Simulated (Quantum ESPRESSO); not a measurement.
# BN (P6_3/mmc): third-order response

Which lines does BN (P6_3/mmc) show in Raman and infrared spectra?

Method: DFT LDA, scalar-relativistic, plane waves, PseudoDojo norm-conserving pseudopotentials, in Quantum ESPRESSO 8.0 development, patched.

The database entry behind the starting cell differs from later determinations by our own check (about 0.3 % short, minor phase), so it need not match the best structure at ambient conditions.

### Step 1. Set-up

Symmetry: P6_3/mmc, No. 194, hexagonal system. The conventional cell has a = 2.498 Å, b = 2.498 Å, c = 6.636 Å, α = 90.00°, β = 90.00°, γ = 120.00°. Nearest to B lie 3 N at 1.44 Å. N has 3 B at 1.44 Å nearest. Farther neighbours and most contacts between anions are not listed.

As a file:

```cif
data_structure
_symmetry_space_group_name_H-M 'P 1'
_symmetry_Int_Tables_number 1
_cell_length_a 2.4982
_cell_length_b 2.4982
_cell_length_c 6.6357
_cell_angle_alpha 90.000
_cell_angle_beta 90.000
_cell_angle_gamma 120.000
_cell_volume 35.87
loop_
_atom_site_label
_atom_site_type_symbol
_atom_site_fract_x
_atom_site_fract_y
_atom_site_fract_z
_atom_site_occupancy
B1 B 0.33333 0.66667 0.25000 1
B2 B 0.66667 0.33333 0.75000 1
N3 N 0.33333 0.66667 0.75000 1
N4 N 0.66667 0.33333 0.25000 1
```

### Step 2. A first look

A cheap run with smearing and empty bands tells whether the crystal has a gap, which decides between fixed occupations and smearing later on.

probe.in reads:

```
 &control
    calculation='scf',
    prefix='x',
    outdir='./tmp',
    pseudo_dir='./pseudo',
    tprnfor=.true.,
    tstress=.true.,
    verbosity='high',
 /
 &system
    ibrav=4,
    celldm(1)=4.72098939,
    celldm(3)=2.65614993,
    nat=4,
    ntyp=2,
    ecutwfc=84.0,
    occupations='smearing',
    smearing='gaussian',
    degauss=0.01,
 /
 &electrons
    conv_thr=1.0d-07,
    mixing_beta=0.7,
    electron_maxstep=100,
 /
ATOMIC_SPECIES
 B      10.8100  B.upf
 N      14.0070  N.upf
ATOMIC_POSITIONS crystal
 B      0.333333330   0.666666670   0.250000000
 B      0.666666670   0.333333330   0.750000000
 N      0.333333330   0.666666670   0.750000000
 N      0.666666670   0.333333330   0.250000000
K_POINTS automatic
 9 9 4 0 0 0
```

The run is started by

```
$ OMP_NUM_THREADS=1 mpirun -n 4 pw.x -nk 4 -in probe.in > probe.out
```

The log of the run:

```text
[banners, grids, parts of the stress and lines that vanish by symmetry left out]
Program PWSCF v.8.0dev
     bravais-lattice index     =            4
     lattice parameter (alat)  =       4.7210  a.u.
[...]
kinetic-energy cutoff     =      84.0000  Ry
     charge density cutoff     =     336.0000  Ry
     scf convergence threshold =      1.0E-07
[...]
Exchange-correlation= SLA-PW-NOGX-NOGC
                           (   1   4   0   0   0   0   0)
[...]
24 Sym. Ops., with inversion, found (12 have fractional translation)
[...]
(     0          1          0      )
                  (     0          0          1      )
[...]
(  0.0000000  1.0000000  0.0000000 )
                  (  0.0000000  0.0000000  1.0000000 )
[...]
(     0         -1          0      )       ( -0.0000000 )
[...]
c_bands: 1 eigenvalues not converged on the other pools
[...]
c_bands:  1 eigenvalues not converged
     c_bands:  2 eigenvalues not converged
     c_bands: 1 eigenvalues not converged on the other pools
[...]
End of self-consistent calculation
[...]
the Fermi energy is     6.6050 ev
!    total energy              =     -53.68538142 Ry
[...]
convergence has been achieved in   9 iterations
[...]
atom    1 type  1   force =     0.00000000    0.00000000    0.00000000
     atom    2 type  1   force =     0.00000000   -0.00000000    0.00000000
     atom    3 type  2   force =    -0.00000000   -0.00000000   -0.00000000
     atom    4 type  2   force =     0.00000000    0.00000000    0.00000000
[...]
Total force =     0.000000     Total SCF correction =     0.000000
[...]
total   stress  (Ry/bohr**3)                   (kbar)     P=      -28.82
[...]
XML data file, charge density, pseudopotentials, collected wavefunctions

   JOB DONE.
```

Elapsed: 8.6 s, on 4 MPI ranks of Intel Xeon at 2.70GHz, shared host.

Numbers from this step:

```yaml
volume_per_atom: 8.967 Å³
pressure: -2.882 GPa
gap_on_the_k_mesh: 4.257 eV
```

A gap of 4.3 eV opens on this mesh, so the crystal is taken as an insulator; the start stands at -2.9 GPa.

### Step 3. Relaxing the cell and atoms

The relaxation runs at a cutoff a fifth above that of the response, since stress converges more slowly with the basis than frequencies do. Forces and stress are brought to rest with tight thresholds.

relax.in reads:

```
 &control
    calculation='vc-relax',
    prefix='x',
    outdir='./tmp',
    pseudo_dir='./pseudo',
    tprnfor=.true.,
    tstress=.true.,
    forc_conv_thr=2.0d-05,
    etot_conv_thr=1.0d-07,
    nstep=40,
 /
 &system
    ibrav=4,
    celldm(1)=4.72098939,
    celldm(3)=2.65614993,
    nat=4,
    ntyp=2,
    ecutwfc=101,
    occupations='fixed',
    nbnd=10,
 /
 &electrons
    conv_thr=1.0d-11,
    mixing_beta=0.7,
    electron_maxstep=100,
 /
 &ions
 /
 &cell
    press_conv_thr=0.2,
 /
ATOMIC_SPECIES
 B      10.8100  B.upf
 N      14.0070  N.upf
ATOMIC_POSITIONS crystal
 B      0.333333330   0.666666670   0.250000000
 B      0.666666670   0.333333330   0.750000000
 N      0.333333330   0.666666670   0.750000000
 N      0.666666670   0.333333330   0.250000000
K_POINTS automatic
 12 12 4 0 0 0
```

The run is started by

```
$ OMP_NUM_THREADS=1 mpirun -n 4 pw.x -nk 4 -in relax.in > relax.out
```

The log of the run:

```text
[banners, grids, parts of the stress and lines that vanish by symmetry left out]
[banner, memory and clock lines left out]
Program PWSCF v.8.0dev

[...]
kinetic-energy cutoff     =     101.0000  Ry
     charge density cutoff     =     404.0000  Ry
     scf convergence threshold =      1.0E-11
[...]
energy convergence thresh.=      1.0E-07
     force convergence thresh. =      2.0E-05
     press convergence thresh. =      2.0E-01
     Exchange-correlation= SLA-PW-NOGX-NOGC
                           (   1   4   0   0   0   0   0)
[...]
24 Sym. Ops., with inversion, found (12 have fractional translation)
[...]
number of k points=    57
[...]
End of self-consistent calculation
[...]
highest occupied, lowest unoccupied level (ev):     4.4934    8.6220
!    total energy              =     -53.68541976 Ry
[...]
convergence has been achieved in  19 iterations
[...]
atom    1 type  1   force =     0.00000000    0.00000000   -0.00000000
     atom    2 type  1   force =     0.00000000    0.00000000    0.00000000
     atom    3 type  2   force =    -0.00000000   -0.00000000   -0.00000000
     atom    4 type  2   force =     0.00000000   -0.00000000    0.00000000
     Total force =     0.000000     Total SCF correction =     0.000000
[...]
total   stress  (Ry/bohr**3)                   (kbar)     P=      -29.03
[...]
number of bfgs steps    =   0
[...]
CELL_PARAMETERS (alat=  4.72098939)
[...]
ATOMIC_POSITIONS (crystal)
B                0.3333333300        0.6666666700        0.2500000000
B                0.6666666700        0.3333333300        0.7500000000
N                0.3333333300        0.6666666700        0.7500000000
N                0.6666666700        0.3333333300        0.2500000000
[...]
New effective cutoffs (rho, wfc):  409.48  102.39
[...]
End of self-consistent calculation
[...]
highest occupied, lowest unoccupied level (ev):     4.6269    8.7862
!    total energy              =     -53.68549259 Ry
[...]
convergence has been achieved in  10 iterations
[...]
atom    1 type  1   force =    -0.00000000    0.00000000    0.00000000
     atom    2 type  1   force =    -0.00000000    0.00000000   -0.00000000
     atom    3 type  2   force =     0.00000000    0.00000000    0.00000000
     atom    4 type  2   force =    -0.00000000   -0.00000000   -0.00000000
     Total force =     0.000000     Total SCF correction =     0.000000
[...]
total   stress  (Ry/bohr**3)                   (kbar)     P=       22.11
[...]
number of bfgs steps    =   1
[...]
CELL_PARAMETERS (alat=  4.72098939)
[...]
ATOMIC_POSITIONS (crystal)
[...]
New effective cutoffs (rho, wfc):  406.87  101.74
[...]
End of self-consistent calculation
[...]
highest occupied, lowest unoccupied level (ev):     4.5752    8.7189
!    total energy              =     -53.68568310 Ry
[...]
convergence has been achieved in  11 iterations
[...]
atom    1 type  1   force =     0.00000000    0.00000000    0.00000000
     atom    2 type  1   force =     0.00000000    0.00000000    0.00000000
     atom    3 type  2   force =    -0.00000000   -0.00000000   -0.00000000
     atom    4 type  2   force =    -0.00000000    0.00000000    0.00000000
     Total force =     0.000000     Total SCF correction =     0.000000
[...]
total   stress  (Ry/bohr**3)                   (kbar)     P=       -1.62
[...]
number of bfgs steps    =   6
[...]
highest occupied, lowest unoccupied level (ev):     4.6845    8.8078
!    total energy              =     -53.68575320 Ry
[...]
convergence has been achieved in   8 iterations
[...]
Total force =     0.000000     Total SCF correction =     0.000000
[...]
total   stress  (Ry/bohr**3)                   (kbar)     P=       -1.29
[...]
number of bfgs steps    =   7
[...]
highest occupied, lowest unoccupied level (ev):     4.7503    8.8592
!    total energy              =     -53.68577639 Ry
[...]
convergence has been achieved in   8 iterations
[...]
Total force =     0.000000     Total SCF correction =     0.000000
[...]
total   stress  (Ry/bohr**3)                   (kbar)     P=       -0.75
[...]
number of bfgs steps    =   8
[...]
New effective cutoffs (rho, wfc):  422.30  105.94
[...]
highest occupied, lowest unoccupied level (ev):     4.8418    8.9315
!    total energy              =     -53.68578713 Ry
[...]
convergence has been achieved in   8 iterations
[...]
Total force =     0.000000     Total SCF correction =     0.000000
[...]
total   stress  (Ry/bohr**3)                   (kbar)     P=        0.07
[...]
number of bfgs steps    =   9
[...]
CELL_PARAMETERS (alat=  4.72098939)
[...]
ATOMIC_POSITIONS (crystal)
[...]
New effective cutoffs (rho, wfc):  421.75  105.80
[...]
End of self-consistent calculation
[...]
highest occupied, lowest unoccupied level (ev):     4.8335    8.9249
!    total energy              =     -53.68578723 Ry
[...]
convergence has been achieved in   6 iterations
[...]
atom    1 type  1   force =     0.00000000    0.00000000   -0.00000000
     atom    2 type  1   force =     0.00000000   -0.00000000   -0.00000000
     atom    3 type  2   force =     0.00000000   -0.00000000   -0.00000000
     atom    4 type  2   force =    -0.00000000    0.00000000    0.00000000
     Total force =     0.000000     Total SCF correction =     0.000000
[...]
total   stress  (Ry/bohr**3)                   (kbar)     P=       -0.00
[...]
bfgs converged in  11 scf cycles and  10 bfgs steps
[...]
End of BFGS Geometry Optimization
     Final enthalpy           =     -53.6857872286 Ry
     File ./tmp/x.bfgs deleted, as requested
[...]
CELL_PARAMETERS (alat=  4.72098939)
[...]
ATOMIC_POSITIONS (crystal)
[...]
N                0.3333333300        0.6666666700        0.7500000000
N                0.6666666700        0.3333333300        0.2500000000
[...]
Final scf calculation at the relaxed structure.
[...]
kinetic-energy cutoff     =     101.0000  Ry
     charge density cutoff     =     404.0000  Ry
     scf convergence threshold =      1.0E-13
[...]
press convergence thresh. =      2.0E-01
     Exchange-correlation= SLA-PW-NOGX-NOGC
                           (   1   4   0   0   0   0   0)
[...]
24 Sym. Ops., with inversion, found (12 have fractional translation)
[...]
number of k points=    57
[...]
End of self-consistent calculation
[...]
highest occupied, lowest unoccupied level (ev):     4.8335    8.9249
!    total energy              =     -53.68578147 Ry
[...]
convergence has been achieved in  26 iterations
[...]
atom    1 type  1   force =    -0.00000000   -0.00000000    0.00000000
     atom    2 type  1   force =     0.00000000    0.00000000   -0.00000000
     atom    3 type  2   force =    -0.00000000    0.00000000   -0.00000000
     atom    4 type  2   force =     0.00000000   -0.00000000    0.00000000
     Total force =     0.000000     Total SCF correction =     0.000000
[...]
total   stress  (Ry/bohr**3)                   (kbar)     P=       -0.02
[...]
XML data file, charge density, pseudopotentials, collected wavefunctions
```

Run time: 2.1 min. Hardware: 4 MPI ranks.

The steps of the relaxation:

```csv
step,energy less that of the first step (eV),largest force (eV/Å),pressure (GPa),volume (Å³)
1,0.0000,0.0000,-2.90,35.87
2,-0.0010,0.0000,2.21,35.34
3,-0.0036,0.0000,-0.19,35.55
4,-0.0037,0.0000,-0.21,35.51
5,-0.0038,0.0000,-0.20,35.48
6,-0.0040,0.0000,-0.18,35.42
7,-0.0042,0.0000,-0.16,35.33
8,-0.0045,0.0000,-0.13,35.21
9,-0.0049,0.0000,-0.07,35.01
10,-0.0050,0.0000,0.01,34.75
11,-0.0050,0.0000,0.00,34.77
12,-0.0049,0.0000,0.00,34.77
```

```csv
"conventional cell, symmetrised",before,after,change
a (Å),2.498,2.489,-0.4 %
b (Å),2.498,2.489,-0.4 %
c (Å),6.636,6.481,-2.3 %
volume (Å³/atom),8.97,8.69,-3.0 %
```

Final coordinates:

```
B N
1.0
     2.48907    0.00000    0.00000
    -1.24454    2.15560    0.00000
     0.00000    0.00000    6.48083
B N
2 2
Direct
  0.33333 0.66667 0.25000
  0.66667 0.33333 0.75000
  0.33333 0.66667 0.75000
  0.66667 0.33333 0.25000
```

The last row of the table of steps is pw.x's closing run on a basis chosen anew for the final cell, so its energy can jump.

Read from the output:

| Item | Value |
| --- | --- |
| volume per atom | 8.693 Å³ |
| pressure | -0.001667 GPa |
| gap on the k-mesh | 4.091 eV |

The volume changes by -3.0 % from the cell with which this run began.

### Step 4. Ground state

The response is built on this ground state, so it is converged far tighter than an energy would need. With a gap, occupations are fixed, which also allows the response to an electric field.

scf.in reads:

```
 &control
    calculation='scf',
    prefix='x',
    outdir='./tmp',
    pseudo_dir='./pseudo',
    tprnfor=.true.,
    tstress=.true.,
 /
 &system
    ibrav=4,
    celldm(1)=4.70366821,
    celldm(3)=2.6037101,
    nat=4,
    ntyp=2,
    ecutwfc=84.0,
    occupations='fixed',
    nbnd=10,
 /
 &electrons
    conv_thr=1.0d-12,
    mixing_beta=0.7,
    electron_maxstep=100,
 /
ATOMIC_SPECIES
 B      10.8100  B.upf
 N      14.0070  N.upf
ATOMIC_POSITIONS crystal
 B      0.333333333   0.666666667   0.250000000
 B      0.666666667   0.333333333   0.750000000
 N      0.333333333   0.666666667   0.750000000
 N      0.666666667   0.333333333   0.250000000
K_POINTS automatic
 12 12 4 0 0 0
```

The run is started by

```
$ OMP_NUM_THREADS=1 mpirun -n 4 pw.x -nk 4 -in scf.in > scf.out
```

The log of the run:

```text
[banners, grids, parts of the stress and lines that vanish by symmetry left out]
[banner, memory and clock lines left out]
Program PWSCF v.8.0dev

[...]
kinetic-energy cutoff     =      84.0000  Ry
     charge density cutoff     =     336.0000  Ry
     scf convergence threshold =      1.0E-12
[...]
Exchange-correlation= SLA-PW-NOGX-NOGC
                           (   1   4   0   0   0   0   0)
[...]
24 Sym. Ops., with inversion, found (12 have fractional translation)
[...]
number of k points=    57
[...]
End of self-consistent calculation
[...]
highest occupied, lowest unoccupied level (ev):     4.8335    8.9249
!    total energy              =     -53.68574315 Ry
[...]
convergence has been achieved in  19 iterations
[...]
atom    1 type  1   force =     0.00000000    0.00000000   -0.00000000
     atom    2 type  1   force =    -0.00000000   -0.00000000   -0.00000000
     atom    3 type  2   force =     0.00000000    0.00000000    0.00000000
     atom    4 type  2   force =    -0.00000000    0.00000000   -0.00000000
     Total force =     0.000000     Total SCF correction =     0.000000
[...]
total   stress  (Ry/bohr**3)                   (kbar)     P=       -0.06
[...]
XML data file, charge density, pseudopotentials, collected wavefunctions
```

Run time: 15 s. Hardware: 4 MPI ranks; 59 s of CPU time.

Numbers from this step:

```
pressure : -0.005667 GPa
```

The cell stands at -0.0057 GPa, close enough for phonons.

(Part 1 of 3 ends here.)

[Host names and launcher messages were left out of these logs when they were recorded.]

[Logs are printed without paths, hosts, clocks, repeated set-up lines and the standing remarks that a program may print on its own settings, such as how far it seeks lower states.]

[Hosts, paths, dates, database ids (printed as entryN), source tags and the programs' standing remarks are cut or masked in the printed files.]
